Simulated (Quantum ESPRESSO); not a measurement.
# BP(110), H on both faces: a series in the number of layers, part 8 of 11

Aim: how the results for BP(110), H on both faces change with the number of layers.

Quantum ESPRESSO 7.5; plane-wave DFT, PBE, GBRV ultrasoft pseudopotentials.

So far. Step 10 (Band structure, 3 layers): Along this path the valence top lies at Γ and the conduction bottom at Γ. Step 11 (Relaxing the ions, 4 layers): The relaxation lowers the energy by 6 meV an atom.

### 13. Self-consistent run, 4 layers: field 0.1 V/Å

m1.f1.in

```
&control
  prefix = 'm1.f1'
  outdir = './out'
  pseudo_dir = './pseudo'
  calculation = 'scf'
  tprnfor = .true.
  tefield = .true.
  dipfield = .true.
/
&system
  ibrav = 0
  nat = 12
  ntyp = 3
  ecutwfc = 40
  ecutrho = 200
  occupations = 'smearing'
  smearing = 'fd'
  degauss = 0.002
  edir = 3
  emaxpos = 0.97
  eopreg = 0.04
  eamp = 0.00194469
  nbnd = 22
/
&electrons
  conv_thr = 1e-09
  mixing_beta = 0.4
  electron_maxstep = 120
  mixing_mode = 'plain'
  startingpot = 'file'
/
ATOMIC_SPECIES
  H   1.0080  h_pbe_v1.4.uspp.F.UPF
  B   10.8100  b_pbe_v1.4.uspp.F.UPF
  P   30.9738  p_pbe_v1.5.uspp.F.UPF
CELL_PARAMETERS angstrom
  4.54541306200000 0.00000000000000 0.00000000000000
  0.00000000000000 3.21512276000000 0.00000000000000
  0.00000000000000 0.00000000000000 23.14525222318571
ATOMIC_POSITIONS crystal
  H   0.422603000900 0.500000000000 0.347801621900
  H   0.852632845400 0.000000000000 0.352783514700
  B   0.003138955200 0.000000000000 0.395915835600
  P   0.243600115200 0.500000000000 0.398220853400
  B   0.504027617800 0.500000000000 0.465263477900
  P   0.753182204400 0.000000000000 0.465172298500
  B   0.004027617800 0.000000000000 0.534736522100
  P   0.253182204400 0.500000000000 0.534827701500
  B   0.503138955200 0.500000000000 0.604084164400
  P   0.743600115200 0.000000000000 0.601779146600
  H   0.352632845400 0.500000000000 0.647216485300
  H   0.922603000900 0.000000000000 0.652198378100
K_POINTS automatic
  4 6 1 0 0 0
```

On the command line:

```sh
cp -r out/m1.f0.save out/m1.f1.save
OMP_NUM_THREADS=1 mpirun -n 4 pw.x -nk 2 -in m1.f1.in > m1.f1.out
```

The program printed:

```text
[banner, memory and clock lines left out]
Program PWSCF v.7.5 starts
[...]
number of electrons       =        36.00
     number of Kohn-Sham states=           22
     kinetic-energy cutoff     =      40.0000  Ry
     charge density cutoff     =     200.0000  Ry
[...]
number of k points=    14  Fermi-Dirac smearing, width (Ry)=  0.0020
[...]
Dense  grid:   109089 G-vectors     FFT dimensions: (  40,  27, 200)
[...]
The initial density is read from file :
[...]
negative rho (up, down):  4.350E-04 0.000E+00
[...]
Starting wfcs are   36 randomized atomic wfcs
[...]
negative rho (up, down):  4.354E-04 0.000E+00
[...]
estimated scf accuracy    <       0.00773197 Ry
[...]
negative rho (up, down):  4.356E-04 0.000E+00
[...]
estimated scf accuracy    <       0.02397153 Ry
[...]
negative rho (up, down):  4.357E-04 0.000E+00
[...]
estimated scf accuracy    <       0.00008140 Ry
[...]
negative rho (up, down):  4.354E-04 0.000E+00
[...]
estimated scf accuracy    <       0.00002340 Ry
[...]
negative rho (up, down):  4.353E-04 0.000E+00
[...]
estimated scf accuracy    <       0.00000030 Ry
[...]
negative rho (up, down):  4.352E-04 0.000E+00
[...]
estimated scf accuracy    <       0.00000034 Ry
[...]
negative rho (up, down):  4.351E-04 0.000E+00
[...]
estimated scf accuracy    <       0.00000004 Ry
[...]
negative rho (up, down):  4.350E-04 0.000E+00
[...]
estimated scf accuracy    <       0.00000010 Ry
[...]
negative rho (up, down):  4.350E-04 0.000E+00
[...]
estimated scf accuracy    <          6.0E-09 Ry
[...]
negative rho (up, down):  4.349E-04 0.000E+00
[...]
Computed dipole along edir(3) :
        Dipole                0.1058 Ry au,          0.2690 Debye
        Dipole field          0.0006 Ry au,
        E field amplitude [Ha a.u.]:  1.9447E-03
        Potential amp.        0.1144 Ry
        Total length         41.9887 bohr
[...]
the Fermi energy is     0.7559 ev
!    total energy              =     -92.56487288 Ry
     estimated scf accuracy    <          8.8E-10 Ry
     smearing contrib. (-TS)   =      -0.00000000 Ry
     internal energy E=F+TS    =     -92.56487288 Ry
[...]
one-electron contribution =   -1055.32295466 Ry
     hartree contribution      =     535.88838409 Ry
     xc contribution           =     -38.72073979 Ry
     ewald contribution        =     465.59078746 Ry
     electric field correction =      -0.00034997 Ry
     convergence has been achieved in  10 iterations
     negative rho (up, down):  4.349E-04 0.000E+00
[...]
Total force =     0.001824     Total SCF correction =     0.000092
[...]
```

It took 21 s on 4 MPI ranks of Arm Neoverse V2, shared host; peak memory 0.44 GiB.

This step gave:

```
free energy                          : -1259.4093 eV
Fermi energy                         : 0.7559 eV
dipole along the normal              : 0.05600 e·Å
valence top, on the run's zero       : -0.5884 eV
conduction bottom, on the run's zero : 1.534 eV
gap by band count                    : 2.123 eV
```

### 14. Relaxing the ions, 9 layers

System of this step: BP(110), H on both faces, 9 layers. The cell holds 22 atoms: 4 H, 9 B and 9 P. Its edges and angles: a = 4.545 Å, b = 3.215 Å, c = 31.183 Å, α = 90.0°, β = 90.0°, γ = 90.0°. It derives from BP. Vacuum lies along c.

m6.relax.in

```
&control
  prefix = 'm6.relax'
  outdir = './out'
  pseudo_dir = './pseudo'
  nstep = 80
  forc_conv_thr = 0.0006
  calculation = 'relax'
/
&system
  ibrav = 0
  nat = 22
  ntyp = 3
  ecutwfc = 40
  ecutrho = 200
  occupations = 'smearing'
  smearing = 'fd'
  degauss = 0.002
/
&electrons
  conv_thr = 1e-08
  mixing_beta = 0.4
  electron_maxstep = 120
  mixing_mode = 'plain'
/
&ions
/
ATOMIC_SPECIES
  H   1.0080  h_pbe_v1.4.uspp.F.UPF
  B   10.8100  b_pbe_v1.4.uspp.F.UPF
  P   30.9738  p_pbe_v1.5.uspp.F.UPF
CELL_PARAMETERS angstrom
  4.54541306200000 0.00000000000000 0.00000000000000
  0.00000000000000 3.21512276000000 0.00000000000000
  0.00000000000000 0.00000000000000 31.18305912318571
ATOMIC_POSITIONS crystal
  H   0.431452941700 0.500000000000 0.256373085279
  H   0.847731797100 0.000000000000 0.262391258022
  B   0.000000000000 0.000000000000 0.293790420157
  P   0.250000000000 0.500000000000 0.293790420157
  B   0.500000000000 0.500000000000 0.345342815118
  P   0.750000000000 0.000000000000 0.345342815118
  B   0.000000000000 0.000000000000 0.396895210079
  P   0.250000000000 0.500000000000 0.396895210079
  B   0.500000000000 0.500000000000 0.448447605039
  P   0.750000000000 0.000000000000 0.448447605039
  B   0.000000000000 0.000000000000 0.500000000000
  P   0.250000000000 0.500000000000 0.500000000000
  B   0.500000000000 0.500000000000 0.551552394961
  P   0.750000000000 0.000000000000 0.551552394961
  B   0.000000000000 0.000000000000 0.603104789921
  P   0.250000000000 0.500000000000 0.603104789921
  B   0.500000000000 0.500000000000 0.654657184882
  P   0.750000000000 0.000000000000 0.654657184882
  B   0.000000000000 0.000000000000 0.706209579843
  P   0.250000000000 0.500000000000 0.706209579843
  H   0.847731797100 0.000000000000 0.737608741978
  H   0.431452941700 0.500000000000 0.743626914721
K_POINTS automatic
  4 6 1 0 0 0
```

On the command line:

```sh
OMP_NUM_THREADS=1 mpirun -n 4 pw.x -nk 2 -in m6.relax.in > m6.relax.out
```

The program printed:

```text
[banner, memory and clock lines left out]
Program PWSCF v.7.5 starts
[...]
Message from routine setup:
[...]
number of electrons       =        76.00
     number of Kohn-Sham states=           46
     kinetic-energy cutoff     =      40.0000  Ry
     charge density cutoff     =     200.0000  Ry
[...]
number of k points=    12  Fermi-Dirac smearing, width (Ry)=  0.0020
[...]
Dense  grid:   146973 G-vectors     FFT dimensions: (  40,  27, 270)
[...]
negative rho (up, down):  1.663E-04 0.000E+00
     Starting wfcs are   76 randomized atomic wfcs
[...]
negative rho (up, down):  2.014E-04 0.000E+00
[...]
estimated scf accuracy    <       1.63887799 Ry
[...]
negative rho (up, down):  2.547E-04 0.000E+00
[...]
estimated scf accuracy    <       0.25156491 Ry
[...]
negative rho (up, down):  3.307E-04 0.000E+00
[...]
estimated scf accuracy    <       0.04812762 Ry
[...]
negative rho (up, down):  4.195E-04 0.000E+00
[...]
estimated scf accuracy    <       0.04181357 Ry
[...]
negative rho (up, down):  4.457E-04 0.000E+00
[...]
estimated scf accuracy    <       0.00440957 Ry
[...]
negative rho (up, down):  4.597E-04 0.000E+00
[...]
estimated scf accuracy    <       0.00054403 Ry
[...]
negative rho (up, down):  4.744E-04 0.000E+00
[...]
estimated scf accuracy    <       0.00010666 Ry
[...]
negative rho (up, down):  4.799E-04 0.000E+00
[...]
estimated scf accuracy    <       0.00007004 Ry
[...]
negative rho (up, down):  4.819E-04 0.000E+00
[...]
estimated scf accuracy    <       0.00001198 Ry
[...]
negative rho (up, down):  4.834E-04 0.000E+00
[...]
estimated scf accuracy    <       0.00000274 Ry
[...]
negative rho (up, down):  4.839E-04 0.000E+00
[...]
estimated scf accuracy    <       0.00000094 Ry
[...]
negative rho (up, down):  4.847E-04 0.000E+00
[...]
the Fermi energy is     3.1084 ev
!    total energy              =    -202.42517066 Ry
     estimated scf accuracy    <          7.8E-09 Ry
     smearing contrib. (-TS)   =      -0.00000000 Ry
     internal energy E=F+TS    =    -202.42517066 Ry
[...]
one-electron contribution =   -3490.05428964 Ry
     hartree contribution      =    1769.38155981 Ry
     xc contribution           =     -83.58799127 Ry
     ewald contribution        =    1601.83555044 Ry
     convergence has been achieved in  12 iterations
     negative rho (up, down):  4.847E-04 0.000E+00
[...]
Total force =     0.061837     Total SCF correction =     0.000093
[...]
negative rho (up, down):  4.854E-04 0.000E+00
[...]
negative rho (up, down):  4.846E-04 0.000E+00
[...]
estimated scf accuracy    <       0.00024249 Ry
[...]
negative rho (up, down):  4.846E-04 0.000E+00
[...]
estimated scf accuracy    <       0.00006912 Ry
[...]
negative rho (up, down):  4.848E-04 0.000E+00
[...]
estimated scf accuracy    <       0.00004033 Ry
[...]
negative rho (up, down):  4.851E-04 0.000E+00
[...]
estimated scf accuracy    <       0.00000750 Ry
[...]
negative rho (up, down):  4.854E-04 0.000E+00
[...]
estimated scf accuracy    <       0.00000101 Ry
[...]
negative rho (up, down):  4.855E-04 0.000E+00
[...]
estimated scf accuracy    <       0.00000010 Ry
[...]
negative rho (up, down):  4.856E-04 0.000E+00
[...]
estimated scf accuracy    <       0.00000001 Ry
[...]
negative rho (up, down):  4.858E-04 0.000E+00
[...]
the Fermi energy is     3.1017 ev
!    total energy              =    -202.42776879 Ry
     estimated scf accuracy    <          1.9E-09 Ry
     smearing contrib. (-TS)   =      -0.00000000 Ry
     internal energy E=F+TS    =    -202.42776879 Ry
[...]
one-electron contribution =   -3491.80039154 Ry
     hartree contribution      =    1770.19562451 Ry
     xc contribution           =     -83.58454985 Ry
     ewald contribution        =    1602.76154810 Ry
     convergence has been achieved in   8 iterations
     negative rho (up, down):  4.858E-04 0.000E+00
[...]
Total force =     0.031122     Total SCF correction =     0.000046
[...]
negative rho (up, down):  4.872E-04 0.000E+00
[...]
negative rho (up, down):  4.865E-04 0.000E+00
[...]
estimated scf accuracy    <       0.00021440 Ry
[...]
negative rho (up, down):  4.866E-04 0.000E+00
[...]
estimated scf accuracy    <       0.00006555 Ry
[...]
negative rho (up, down):  4.864E-04 0.000E+00
[...]
estimated scf accuracy    <       0.00002831 Ry
[...]
negative rho (up, down):  4.865E-04 0.000E+00
[...]
estimated scf accuracy    <       0.00001319 Ry
[...]
negative rho (up, down):  4.865E-04 0.000E+00
[...]
estimated scf accuracy    <       0.00000093 Ry
[...]
negative rho (up, down):  4.866E-04 0.000E+00
[...]
estimated scf accuracy    <       0.00000014 Ry
[...]
negative rho (up, down):  4.866E-04 0.000E+00
[...]
estimated scf accuracy    <       0.00000002 Ry
[...]
negative rho (up, down):  4.868E-04 0.000E+00
[...]
the Fermi energy is     3.1015 ev
!    total energy              =    -202.42911783 Ry
     estimated scf accuracy    <          1.6E-09 Ry
     smearing contrib. (-TS)   =      -0.00000000 Ry
     internal energy E=F+TS    =    -202.42911783 Ry
[...]
one-electron contribution =   -3492.29966079 Ry
     hartree contribution      =    1770.40979055 Ry
     xc contribution           =     -83.59425538 Ry
     ewald contribution        =    1603.05500778 Ry
     convergence has been achieved in   8 iterations
     negative rho (up, down):  4.868E-04 0.000E+00
[...]
Total force =     0.023531     Total SCF correction =     0.000035
[...]
negative rho (up, down):  4.882E-04 0.000E+00
[...]
negative rho (up, down):  4.874E-04 0.000E+00
[...]
estimated scf accuracy    <       0.00020509 Ry
[...]
negative rho (up, down):  4.873E-04 0.000E+00
[...]
estimated scf accuracy    <       0.00006364 Ry
[...]
negative rho (up, down):  4.870E-04 0.000E+00
[...]
estimated scf accuracy    <       0.00003148 Ry
[...]
negative rho (up, down):  4.869E-04 0.000E+00
[...]
estimated scf accuracy    <       0.00001102 Ry
[...]
negative rho (up, down):  4.868E-04 0.000E+00
[...]
estimated scf accuracy    <       0.00000074 Ry
[...]
negative rho (up, down):  4.868E-04 0.000E+00
[...]
estimated scf accuracy    <       0.00000011 Ry
[...]
negative rho (up, down):  4.868E-04 0.000E+00
[...]
estimated scf accuracy    <       0.00000001 Ry
[...]
negative rho (up, down):  4.869E-04 0.000E+00
[...]
estimated scf accuracy    <          1.5E-09 Ry
[...]
negative rho (up, down):  4.869E-04 0.000E+00
[...]
the Fermi energy is     3.1083 ev
!    total energy              =    -202.42990912 Ry
     estimated scf accuracy    <          1.5E-10 Ry
     smearing contrib. (-TS)   =      -0.00000000 Ry
     internal energy E=F+TS    =    -202.42990912 Ry
[...]
one-electron contribution =   -3492.27431826 Ry
     hartree contribution      =    1770.38066741 Ry
     xc contribution           =     -83.60954798 Ry
     ewald contribution        =    1603.07328971 Ry
     convergence has been achieved in   9 iterations
     negative rho (up, down):  4.869E-04 0.000E+00
[...]
Total force =     0.017839     Total SCF correction =     0.000011
[...]
negative rho (up, down):  4.881E-04 0.000E+00
[...]
negative rho (up, down):  4.874E-04 0.000E+00
[...]
estimated scf accuracy    <       0.00007767 Ry
[...]
negative rho (up, down):  4.870E-04 0.000E+00
[...]
estimated scf accuracy    <       0.00002659 Ry
[...]
negative rho (up, down):  4.867E-04 0.000E+00
[...]
estimated scf accuracy    <       0.00000689 Ry
[...]
negative rho (up, down):  4.866E-04 0.000E+00
[...]
estimated scf accuracy    <       0.00000276 Ry
[...]
negative rho (up, down):  4.865E-04 0.000E+00
[...]
estimated scf accuracy    <       0.00000070 Ry
[...]
negative rho (up, down):  4.865E-04 0.000E+00
[...]
estimated scf accuracy    <       0.00000008 Ry
[...]
negative rho (up, down):  4.864E-04 0.000E+00
[...]
estimated scf accuracy    <       0.00000002 Ry
[...]
negative rho (up, down):  4.864E-04 0.000E+00
[...]
estimated scf accuracy    <          2.0E-09 Ry
[...]
negative rho (up, down):  4.865E-04 0.000E+00
[...]
the Fermi energy is     3.1081 ev
!    total energy              =    -202.43024561 Ry
     estimated scf accuracy    <          2.1E-10 Ry
     smearing contrib. (-TS)   =      -0.00000000 Ry
     internal energy E=F+TS    =    -202.43024561 Ry
[...]
one-electron contribution =   -3492.41009228 Ry
     hartree contribution      =    1770.44577586 Ry
     xc contribution           =     -83.62051029 Ry
     ewald contribution        =    1603.15458111 Ry
     convergence has been achieved in   9 iterations
     negative rho (up, down):  4.865E-04 0.000E+00
[...]
Total force =     0.011749     Total SCF correction =     0.000018
[...]
negative rho (up, down):  4.871E-04 0.000E+00
[...]
negative rho (up, down):  4.864E-04 0.000E+00
[...]
estimated scf accuracy    <       0.00004873 Ry
[...]
negative rho (up, down):  4.861E-04 0.000E+00
[...]
estimated scf accuracy    <       0.00001270 Ry
[...]
negative rho (up, down):  4.859E-04 0.000E+00
[...]
estimated scf accuracy    <       0.00001351 Ry
[...]
negative rho (up, down):  4.857E-04 0.000E+00
[...]
estimated scf accuracy    <       0.00000071 Ry
[...]
negative rho (up, down):  4.857E-04 0.000E+00
[...]
estimated scf accuracy    <       0.00000017 Ry
[...]
negative rho (up, down):  4.856E-04 0.000E+00
[...]
estimated scf accuracy    <       0.00000003 Ry
[...]
negative rho (up, down):  4.856E-04 0.000E+00
[...]
estimated scf accuracy    <       0.00000001 Ry
[...]
negative rho (up, down):  4.856E-04 0.000E+00
[...]
the Fermi energy is     3.1042 ev
!    total energy              =    -202.43042556 Ry
     estimated scf accuracy    <          3.3E-10 Ry
     smearing contrib. (-TS)   =      -0.00000000 Ry
     internal energy E=F+TS    =    -202.43042556 Ry
[...]
one-electron contribution =   -3493.05273782 Ry
     hartree contribution      =    1770.76552082 Ry
     xc contribution           =     -83.62633281 Ry
     ewald contribution        =    1603.48312424 Ry
     convergence has been achieved in   8 iterations
     negative rho (up, down):  4.856E-04 0.000E+00
[...]
Total force =     0.009189     Total SCF correction =     0.000023
[...]
negative rho (up, down):  4.857E-04 0.000E+00
[...]
negative rho (up, down):  4.851E-04 0.000E+00
[...]
estimated scf accuracy    <       0.00005299 Ry
[...]
negative rho (up, down):  4.847E-04 0.000E+00
[...]
estimated scf accuracy    <       0.00001164 Ry
[...]
negative rho (up, down):  4.845E-04 0.000E+00
[...]
estimated scf accuracy    <       0.00000767 Ry
[...]
negative rho (up, down):  4.844E-04 0.000E+00
[...]
estimated scf accuracy    <       0.00000168 Ry
[...]
negative rho (up, down):  4.843E-04 0.000E+00
[...]
estimated scf accuracy    <       0.00000022 Ry
[...]
negative rho (up, down):  4.843E-04 0.000E+00
[...]
estimated scf accuracy    <       0.00000002 Ry
[...]
negative rho (up, down):  4.843E-04 0.000E+00
[...]
estimated scf accuracy    <          3.2E-09 Ry
[...]
negative rho (up, down):  4.843E-04 0.000E+00
[...]
estimated scf accuracy    <          3.0E-10 Ry
[...]
negative rho (up, down):  4.843E-04 0.000E+00
[...]
the Fermi energy is     3.0992 ev
!    total energy              =    -202.43056132 Ry
     estimated scf accuracy    <          4.9E-11 Ry
     smearing contrib. (-TS)   =      -0.00000000 Ry
     internal energy E=F+TS    =    -202.43056132 Ry
[...]
one-electron contribution =   -3494.30300390 Ry
     hartree contribution      =    1771.38583718 Ry
     xc contribution           =     -83.62959914 Ry
     ewald contribution        =    1604.11620455 Ry
     convergence has been achieved in   9 iterations
     negative rho (up, down):  4.843E-04 0.000E+00
[...]
Total force =     0.008116     Total SCF correction =     0.000013
[...]
negative rho (up, down):  4.840E-04 0.000E+00
[...]
negative rho (up, down):  4.835E-04 0.000E+00
[...]
estimated scf accuracy    <       0.00003241 Ry
[...]
negative rho (up, down):  4.831E-04 0.000E+00
[...]
estimated scf accuracy    <       0.00000760 Ry
[...]
negative rho (up, down):  4.830E-04 0.000E+00
[...]
estimated scf accuracy    <       0.00000483 Ry
[...]
negative rho (up, down):  4.829E-04 0.000E+00
[...]
estimated scf accuracy    <       0.00000107 Ry
[...]
negative rho (up, down):  4.829E-04 0.000E+00
[...]
estimated scf accuracy    <       0.00000015 Ry
[...]
negative rho (up, down):  4.829E-04 0.000E+00
[...]
estimated scf accuracy    <       0.00000001 Ry
[...]
negative rho (up, down):  4.829E-04 0.000E+00
[...]
estimated scf accuracy    <          1.6E-09 Ry
[...]
negative rho (up, down):  4.829E-04 0.000E+00
[...]
estimated scf accuracy    <          1.7E-10 Ry
[...]
negative rho (up, down):  4.828E-04 0.000E+00
[...]
the Fermi energy is     3.0958 ev
!    total energy              =    -202.43064725 Ry
     estimated scf accuracy    <          2.2E-11 Ry
     smearing contrib. (-TS)   =      -0.00000000 Ry
     internal energy E=F+TS    =    -202.43064725 Ry
[...]
one-electron contribution =   -3495.77422628 Ry
     hartree contribution      =    1772.11461855 Ry
     xc contribution           =     -83.63095507 Ry
     ewald contribution        =    1604.85991554 Ry
     convergence has been achieved in   9 iterations
     negative rho (up, down):  4.828E-04 0.000E+00
[...]
Total force =     0.006447     Total SCF correction =     0.000007
[...]
negative rho (up, down):  4.824E-04 0.000E+00
[...]
```

It took 9.4 min on 4 MPI ranks; peak memory 1.1 GiB.

Step by step:

```csv
step,energy less that of the first step (eV),largest force (eV/Å)
1,0.0000,0.8177
2,-0.0353,0.3938
3,-0.0537,0.3527
4,-0.0645,0.1764
5,-0.0690,0.1223
6,-0.0715,0.0676
7,-0.0733,0.0740
8,-0.0745,0.0552
9,-0.0752,0.0432
10,-0.0757,0.0473
11,-0.0761,0.0341
12,-0.0763,0.0273
13,-0.0765,0.0132
```

The atoms that moved most (Å):

```csv
atom,dx,dy,dz,length
H22,-0.041,0.000,-0.055,0.069
H1,-0.041,0.000,0.055,0.069
P4,-0.038,0.000,0.050,0.063
P20,-0.038,0.000,-0.050,0.063
H21,0.020,0.000,0.032,0.038
H2,0.020,0.000,-0.032,0.038
B5,0.012,0.000,-0.006,0.014
B17,0.012,0.000,0.006,0.014
```

The relaxation lowers the energy by 3 meV an atom.

Numbers from this step:

```
free energy  : -2754.2112 eV
Fermi energy : 3.094 eV
```

(Part 8 of 11 ends here.)

[Logs are printed without paths, hosts, clocks, repeated set-up lines and the standing remarks that a program may print on its own settings, such as how far it seeks lower states.]

[Hosts, paths, dates, database ids (printed as entryN), source tags and the programs' standing remarks are cut or masked in the printed files.]

[Maps of the electrostatic potential energy from the unnamed code leave out the sawtooth potential of an applied field or a dipole correction, so their vacuum need not be flat; planar profiles and work functions include it.]
